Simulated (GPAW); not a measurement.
# Calculated records

```xyz
16
Lattice="0.000 5.711 5.711 5.711 0.000 5.711 5.711 5.711 0.000" Properties=species:S:1:pos:R:3 pbc="T T T" subject="Near-edge structure at the As K edge of zinc-blende (AlAs)₁₋ₓ(InAs)ₓ at x = 0.125" method="X-ray absorption from dipole matrix elements to empty bands, plane-wave PAW LDA (and 2 further levels or steps)" program="GPAW 26.7.0" settings_of_one_run="absorber element As, edge K, core hole XCH, cutoff 400 eV, 3×3×3 k-mesh, smearing width 0.04 eV, charge keyword -1 e, hole distance 8.076 Å, k mesh spectrum 4×4×4, empty bands 190, core width tabulated 2.14 eV" cost="6 runs, 11 min in all on 4 MPI ranks of AMD EPYC 9B14 (Zen 4), shared host (the runs of this entry)" absorber_and_edge="As K, atom 2 of the ground-state input (counted from 1)" surroundings="3 Al at 2.44 Å and 1 In at 2.57 Å (distorted tetrahedral)" highest_intensity_below_24_ev="4.2 eV above the zero, height 1.40"
Al    0.003    5.707    5.707
As    1.486    1.371    1.365
Al    2.861    8.569    5.708
As    4.285    4.285    1.427
Al    8.556   11.405    8.556
As    4.287    1.407    4.264
Al    5.713    2.859    2.858
As    7.133    4.287    4.292
In   11.414    8.561    8.563
As    1.484    4.330    4.338
Al    8.561    5.704    8.564
As    4.224    7.073    4.342
Al    2.865    2.835    5.689
As    4.221    4.330    7.067
Al    5.715    5.718    5.724
As    7.148    7.147    7.142
```

[Logs are printed without paths, hosts, clocks, repeated set-up lines and the standing remarks that a program may print on its own settings, such as how far it seeks lower states.]

[Hosts, paths, dates, database ids (printed as entryN), source tags and the programs' standing remarks are cut or masked in the printed files.]

[Lists of maxima count a maximum above −3 eV only where it reaches 4 % of the highest in the window and stands out from its surroundings by 2 % of it (1.5 % where it reaches 55 %); shoulders and weaker maxima are passed over, and of the rest the first, up to two pre-edge ones and the few strongest are named.]
